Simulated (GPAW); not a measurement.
**Fe2 Ru8 Fe2 0001: parallel and opposed starts**

Does Fe2 Ru8 Fe2 0001 prefer parallel or opposed moments, or none?

Calculated with GPAW 26.7.0; PBE; plane waves with GPAW's PAW setups, scalar-relativistic.

**1. Starting point**

The cell holds 12 atoms: 4 Fe and 8 Ru. Its edges and angles: a = 2.706 Å, b = 2.706 Å, c = 34.739 Å, α = 90.0°, β = 90.0°, γ = 120.0°. ideal sites on the substrate's mesh, layer spacings from atomic volumes, unrelaxed, 12 A of vacuum. Vacuum lies along c.

**2. Start 1: ferro ++++**

The parallel start comes first: it fits the smallest cell, keeps the most symmetry and shows whether parallel moments form.

order1.py

```python
import json
import numpy as np
from ase import Atoms
from ase.parallel import paropen, parprint
from gpaw import GPAW

atoms = Atoms(['Fe', 'Fe', 'Ru', 'Ru', 'Ru', 'Ru', 'Ru', 'Ru', 'Ru', 'Ru', 'Fe', 'Fe'],
    cell=[[2.706, 0.0, 0.0],
         [-1.353, 2.343465, 0.0],
         [0.0, 0.0, 34.739402]],
    scaled_positions=[[0.0, 0.0, 0.172715],
         [0.333333, 0.666667, 0.226279],
         [0.0, 0.0, 0.283928],
         [0.333333, 0.666667, 0.345663],
         [0.0, 0.0, 0.407398],
         [0.333333, 0.666667, 0.469133],
         [0.0, 0.0, 0.530867],
         [0.333333, 0.666667, 0.592602],
         [0.0, 0.0, 0.654337],
         [0.333333, 0.666667, 0.716072],
         [0.0, 0.0, 0.773721],
         [0.333333, 0.666667, 0.827285]],
    pbc=True,
    magmoms=[2.6, 2.6, 0.0, 0.0, 0.0, 0.0, 0.0, 0.0, 0.0, 0.0, 2.6, 2.6])
atoms.calc = GPAW(mode={'name': 'pw', 'ecut': 450},
    xc='PBE',
    kpts={'size': (20, 20, 1), 'gamma': True},
    occupations={'name': 'fermi-dirac', 'width': 0.05},
    convergence={'density': 1e-05, 'energy': 1e-05},
    maxiter=200,
    mixer={'name': 'pulay', 'beta': 0.03, 'nmaxold': 8, 'weight': 100},
    symmetry={'tolerance': 1e-4},
    txt='order1.txt')
e = atoms.get_potential_energy(force_consistent=True)
res = {'free_energy': e, 'energy_sigma0': atoms.get_potential_energy(), 'fermi_energy': atoms.calc.get_fermi_level()}
res['moments'] = atoms.get_magnetic_moments().tolist()
res['total'] = atoms.get_magnetic_moment()
parprint('site moments (muB):', np.round(res['moments'], 3))
parprint(f"total moment: {res['total']:.3f} muB")
parprint(f'free energy: {e:.6f} eV')
atoms.calc.write('order1.gpw')
with paropen('results.json', 'w') as f:
    json.dump(res, f)
```

On the command line:

```sh
> OMP_NUM_THREADS=1 mpirun -n 4 gpaw python order1.py > order1.log
```

Numbers of over 12 decimals in the logs are rounded to 6 here.

What it wrote:

```text
site moments (muB): [ 2.759  2.258 -0.094 -0.035  0.017  0.007  0.007  0.017 -0.035 -0.094
  2.258  2.759]
total moment: 10.051 muB
free energy: -108.694933 eV

--- order1.txt ---
Input parameters:
  mode=PW(ecut=450),
  convergence={'density': 1e-05, 'energy': 1e-05},
  kpts=MonkhorstPack(size=(20, 20, 1), gamma=True),
  maxiter=200,
  mixer=Pulay(name='pulay', nmaxold=8, beta=0.03, weight=100, sigma=0.015, g_ss=None),
  occupations=Occupations(name='fermi-dirac', width=0.05),
  symmetry=Symmetry(tolerance=0.0001),
  xc=XC(name='PBE')

Diagonalizing LCAO Hamiltonian
Converting LCAO to pw mode

        Fe

       Fe
        Ru

       Ru

        Ru

       Ru

        Ru

       Ru

        Ru

       Ru
        Fe

       Fe

Atoms  # Å, Bohr magnetons
|    | symbol |         x |        y |         z |    initial magnetic moments |
|----|--------|-----------|----------|-----------|-----------------------------|
|  0 |     Fe |  0.000000 | 0.000000 |  6.000016 | ( 0.0000,  0.0000,  2.6000) |
|  1 |     Fe | -0.000001 | 1.562311 |  7.860797 | ( 0.0000,  0.0000,  2.6000) |
|  2 |     Ru |  0.000000 | 0.000000 |  9.863489 | ( 0.0000,  0.0000,  0.0000) |
|  3 |     Ru | -0.000001 | 1.562311 | 12.008126 | ( 0.0000,  0.0000,  0.0000) |
|  4 |     Ru |  0.000000 | 0.000000 | 14.152763 | ( 0.0000,  0.0000,  0.0000) |
|  5 |     Ru | -0.000001 | 1.562311 | 16.297400 | ( 0.0000,  0.0000,  0.0000) |
|  6 |     Ru |  0.000000 | 0.000000 | 18.442002 | ( 0.0000,  0.0000,  0.0000) |
|  7 |     Ru | -0.000001 | 1.562311 | 20.586639 | ( 0.0000,  0.0000,  0.0000) |
|  8 |     Ru |  0.000000 | 0.000000 | 22.731276 | ( 0.0000,  0.0000,  0.0000) |
|  9 |     Ru | -0.000001 | 1.562311 | 24.875913 | ( 0.0000,  0.0000,  0.0000) |
| 10 |     Fe |  0.000000 | 0.000000 | 26.878605 | ( 0.0000,  0.0000,  2.6000) |
| 11 |     Fe | -0.000001 | 1.562311 | 28.739386 | ( 0.0000,  0.0000,  2.6000) |

Unit cell  # Å
| periodic |         x |        y |         z |   lengths |     angles |
|----------|-----------|----------|-----------|-----------|------------|
|      yes |  2.706000 | 0.000000 |  0.000000 |  2.706000 |  90.000000 |
|      yes | -1.353000 | 2.343465 |  0.000000 |  2.706000 |  90.000000 |
|      yes |  0.000000 | 0.000000 | 34.739402 | 34.739402 | 119.999997 |

Number of symmetries: 6

BZ-sampling:
  Number of BZ points: 400
  Number of IBZ points: 44

  Monkhorst-Pack size: [20, 20, 1]
  Monkhorst-Pack shift: [0.025, 0.025, 0.0]

K-points  # in reciprocal-cell coordinates
|     |                                coordinates |     weight |
|-----|--------------------------------------------|------------|
|   0 | ( -0.00000000,  -0.00000000,   0.00000000) | 0.00250000 |
|   1 | (  0.05000000,  -0.00000000,   0.00000000) | 0.01500000 |
|   2 | (  0.10000000,  -0.05000000,   0.00000000) | 0.01500000 |
|   3 | (  0.10000000,  -0.00000000,   0.00000000) | 0.01500000 |
|   4 | (  0.15000000,  -0.05000000,   0.00000000) | 0.03000000 |
|   5 | (  0.15000000,  -0.00000000,   0.00000000) | 0.01500000 |
|   6 | (  0.20000000,  -0.10000000,   0.00000000) | 0.01500000 |
|   7 | (  0.20000000,  -0.05000000,   0.00000000) | 0.03000000 |
|   8 | (  0.20000000,  -0.00000000,   0.00000000) | 0.01500000 |
|   9 | (  0.25000000,  -0.10000000,   0.00000000) | 0.03000000 |
| ... |                                            |            |
|  43 | (  0.50000000,   0.50000000,   0.00000000) | 0.00750000 |

Plane wave coefficients: 4837
Cutoff: 450.000000 eV

Spin-components: 2 (collinear spins)
Bands:           107
Projectors:      72
Spin-degeneracy: 1
Datatype:        complex128

Parallelization:
  kpt:    4
  domain: 1
  band:   1

Density:
  Valence electrons: 160.0
  Components: 2
  Grid points: [ 14  14 175]
  Charge: 0.0  # |e|

Potential:
  Grid points: [ 14  14 175]

species:
  Fe:
    name:    Iron
    Z:       26.0
    valence: 8
    core:    18
    charge:  0.0  # [|e|]
    compensation charges:
      type: gauss
      rc: 0.33  # [Å]
      lmax: 2
    cutoffs:
      filter: 2.06  # [Å]
      core: 2.67  # [Å]
    projectors
    | kind |    occ | energy [eV] | rcut [Å] |
    |------|--------|-------------|----------|
    |   4s |  2.000 |      -5.291 |    1.164 |
    |   4p |  0.000 |      -1.326 |    1.058 |
    |   3d |  6.000 |      -7.505 |    1.058 |
    |    s |        |      21.920 |    1.164 |
    |    p |        |      25.885 |    1.058 |
    |    d |        |      19.706 |    1.058 |

    Using partial waves for Fe as LCAO basis

  Ru:
    name:    Ruthenium
    Z:       44.0
    valence: 16
    core:    28
    charge:  0.0  # [|e|]
    compensation charges:
      type: gauss
      rc: 0.39  # [Å]
      lmax: 2
    cutoffs:
      filter: 2.16  # [Å]
      core: 1.30  # [Å]
    projectors
    | kind |    occ | energy [eV] | rcut [Å] |
    |------|--------|-------------|----------|
    |   4s |  2.000 |     -76.316 |    1.281 |
    |   5s |  1.000 |      -4.236 |    1.281 |
    |   4p |  6.000 |     -46.423 |    1.286 |
    |   5p |  0.000 |      -0.913 |    1.286 |
    |   4d |  7.000 |      -5.203 |    1.254 |
    |    d |        |      22.008 |    1.254 |

    Using partial waves for Ru as LCAO basis

Reference energy: -1124438.818263  # eV

eigensolver:
  PPCG
  Converge bands: occupied
  niter=2

density mixing:
  Pulay-Mixer
  Linear mixing parameters: 0.03
  Old densities: 8
  Fourier metric: weight=100, sigma=0.015

occupation numbers:
  Fermi-Dirac:
    width: 0.0500  # eV

poisson solver:
  ecut: 3600.000000  # eV

xc functional:
  name: PBE with 2 nearest neighbor stencil

convergence criteria:
- Maximum integral of absolute [dens]ity change: 1e-05 electrons / valence electron
- Maximum [total energy] change in last 3 cyles: 1e-05 eV / valence electron
- Maximum integral of absolute [eigenst]ate change: 4e-08 eV^2 / valence electron
maximum number of iterations: 200

SCF iterations
|iter     |      energy | eigst |  dens |  magmom |
|---------|-------------|-------|-------|---------|
|iter:   1|       0s | -135.243381 | +0.31 |       | +10.4156|
|iter:   2|      15s | -567.836927 | +0.72 | -0.65 | +10.1654|
|iter:   3|      30s | -126.742085 | +0.09 | -0.36 | +10.0829|
|iter:   4|      45s | -127.867493 | -0.46 | -0.74 | +10.0826|
|iter:   5|      61s | -128.847283 | -1.34 | -0.78 | +10.0809|
|iter:   6|      76s | -129.058475 | -2.81 | -0.79 | +10.0866|
|iter:   7|      90s | -128.354287 | -3.21 | -0.80 | +10.1024|
|iter:   8|     105s | -125.770090 | -2.94 | -0.80 | +10.1441|
|iter:   9|     120s | -121.270511 | -2.70 | -0.83 | +10.2049|
|iter:  10|     135s | -115.653650 | -2.18 | -0.92 | +10.3475|
[... 61 iterations left out ...]
|iter:  72|     995s | -108.637868c| -7.57c| -4.51 | +10.0497|
|iter:  73|    1003s | -108.637871c| -8.01c| -4.58 | +10.0503|
|iter:  74|    1010s | -108.637873c| -8.07c| -4.63 | +10.0509|
|iter:  75|    1017s | -108.637876c| -8.30c| -4.74 | +10.0515|
|iter:  76|    1025s | -108.637875c| -8.34c| -4.81 | +10.0513|
|iter:  77|    1032s | -108.637876c| -8.82c| -4.90 | +10.0514|
|iter:  78|    1040s | -108.637876c| -9.03c| -4.93 | +10.0515|
|iter:  79|    1047s | -108.637876c| -9.20c| -4.96 | +10.0513|
|iter:  80|    1054s | -108.637876c| -8.92c| -4.96 | +10.0514|
|iter:  81|    1062s | -108.637876c| -9.34c| -5.03c| +10.0515|

Converged in 81 steps
Energy contributions relative to reference atoms: (reference = -1124438.818263)

Energy contributions:
  Kinetic:          19.262875
  Coulomb:         -42.154423
  Zero:             -0.939975
  External:          0.000000
  Xc:              -84.749297
  Entropy:          -0.114113
  Spinorbit:         0.000000
  ----------------------------
  Free energy:    -108.694933
  Extrapolated:   -108.637876

dipole moment: (-42.626063, -34.391504, -0.000707)  # |e|*Ang

Total magnetic moment: (0.000000, 0.000000, 10.051451)

Local magnetic moments
|        x |        y |         z |
|----------|----------|-----------|
| 0.000000 | 0.000000 |  2.758560 |  # Fe   0
| 0.000000 | 0.000000 |  2.258155 |  # Fe   1
| 0.000000 | 0.000000 | -0.094325 |  # Ru   2
| 0.000000 | 0.000000 | -0.034802 |  # Ru   3
| 0.000000 | 0.000000 |  0.016914 |  # Ru   4
| 0.000000 | 0.000000 |  0.007399 |  # Ru   5
| 0.000000 | 0.000000 |  0.007351 |  # Ru   6
| 0.000000 | 0.000000 |  0.016883 |  # Ru   7
| 0.000000 | 0.000000 | -0.034689 |  # Ru   8
| 0.000000 | 0.000000 | -0.094375 |  # Ru   9
| 0.000000 | 0.000000 |  2.257826 |  # Fe  10
| 0.000000 | 0.000000 |  2.758661 |  # Fe  11

Fermi level: 7.559
Eigenvalues  # (at kpt = [-0.000, -0.000, 0.000])
| band index |      eig [eV] | occ [0-1] |      eig [eV] | occ [0-1] |
|------------|---------------|-----------|---------------|-----------|
|          0 |       -65.572 |     1.000 |       -65.568 |     1.000 |
|        ... |               |           |               |           |
|         79 |         5.846 |     1.000 |         7.478 |     0.835 |
|         80 |         6.156 |     1.000 |         7.532 |     0.632 |
|         81 |         6.365 |     1.000 |         7.532 |     0.632 |
|         82 |         6.365 |     1.000 |         7.764 |     0.016 |
|         83 |         6.631 |     1.000 |         7.847 |     0.003 |
|         84 |         6.631 |     1.000 |         7.848 |     0.003 |
|         85 |         6.800 |     1.000 |         7.910 |     0.001 |
|         86 |         6.800 |     1.000 |         8.148 |     0.000 |
|         87 |         6.990 |     1.000 |         8.148 |     0.000 |
|         88 |         7.064 |     1.000 |         8.152 |     0.000 |
|         89 |         7.064 |     1.000 |         8.413 |     0.000 |
|         90 |         7.491 |     0.795 |         8.414 |     0.000 |
|         91 |         7.491 |     0.795 |         8.618 |     0.000 |
|         92 |         7.795 |     0.009 |         8.622 |     0.000 |
|         93 |         7.939 |     0.000 |         8.622 |     0.000 |
|         94 |         7.939 |     0.000 |         8.707 |     0.000 |
|        ... |               |           |               |           |
|        106 |        12.254 |     0.000 |        12.496 |     0.000 |

No gap
No difference between direct/indirect transitions
```

Wall time 18 min (4 MPI ranks of AMD EPYC 7B13 (Zen 3), shared host); peak memory 1.8 GiB.

Spin moment in the augmentation sphere by atom:

```
atom  spin moment in the augmentation sphere (μB)
 Fe1                                         2.76
 Fe2                                         2.26
 Ru3                                        -0.09
 Ru4                                        -0.03
 Ru5                                         0.02
 Ru6                                         0.01
 Ru7                                         0.01
 Ru8                                         0.02
 Ru9                                        -0.03
Ru10                                        -0.09
Fe11                                         2.26
Fe12                                         2.76
```

This step gave:

```yaml
magnetization: 10.05 μB
final_state: ferromagnetic
```

After 81 cycles the largest moment stands at 2.76 μB.

[end of part 1 of 2]

[Logs and program files are shortened in this print: banners, set-up blocks, solver, clock and traceback lines can be left out without a mark of their own.]

[Logs are printed without paths, hosts, clocks, repeated set-up lines and the standing remarks that a program may print on its own settings, such as how far it seeks lower states.]

[Hosts, paths, dates, database ids (printed as entryN), source tags and the programs' standing remarks are cut or masked in the printed files.]

[Where a cell is said to come from a database of computed structures, the database is the Materials Project.]
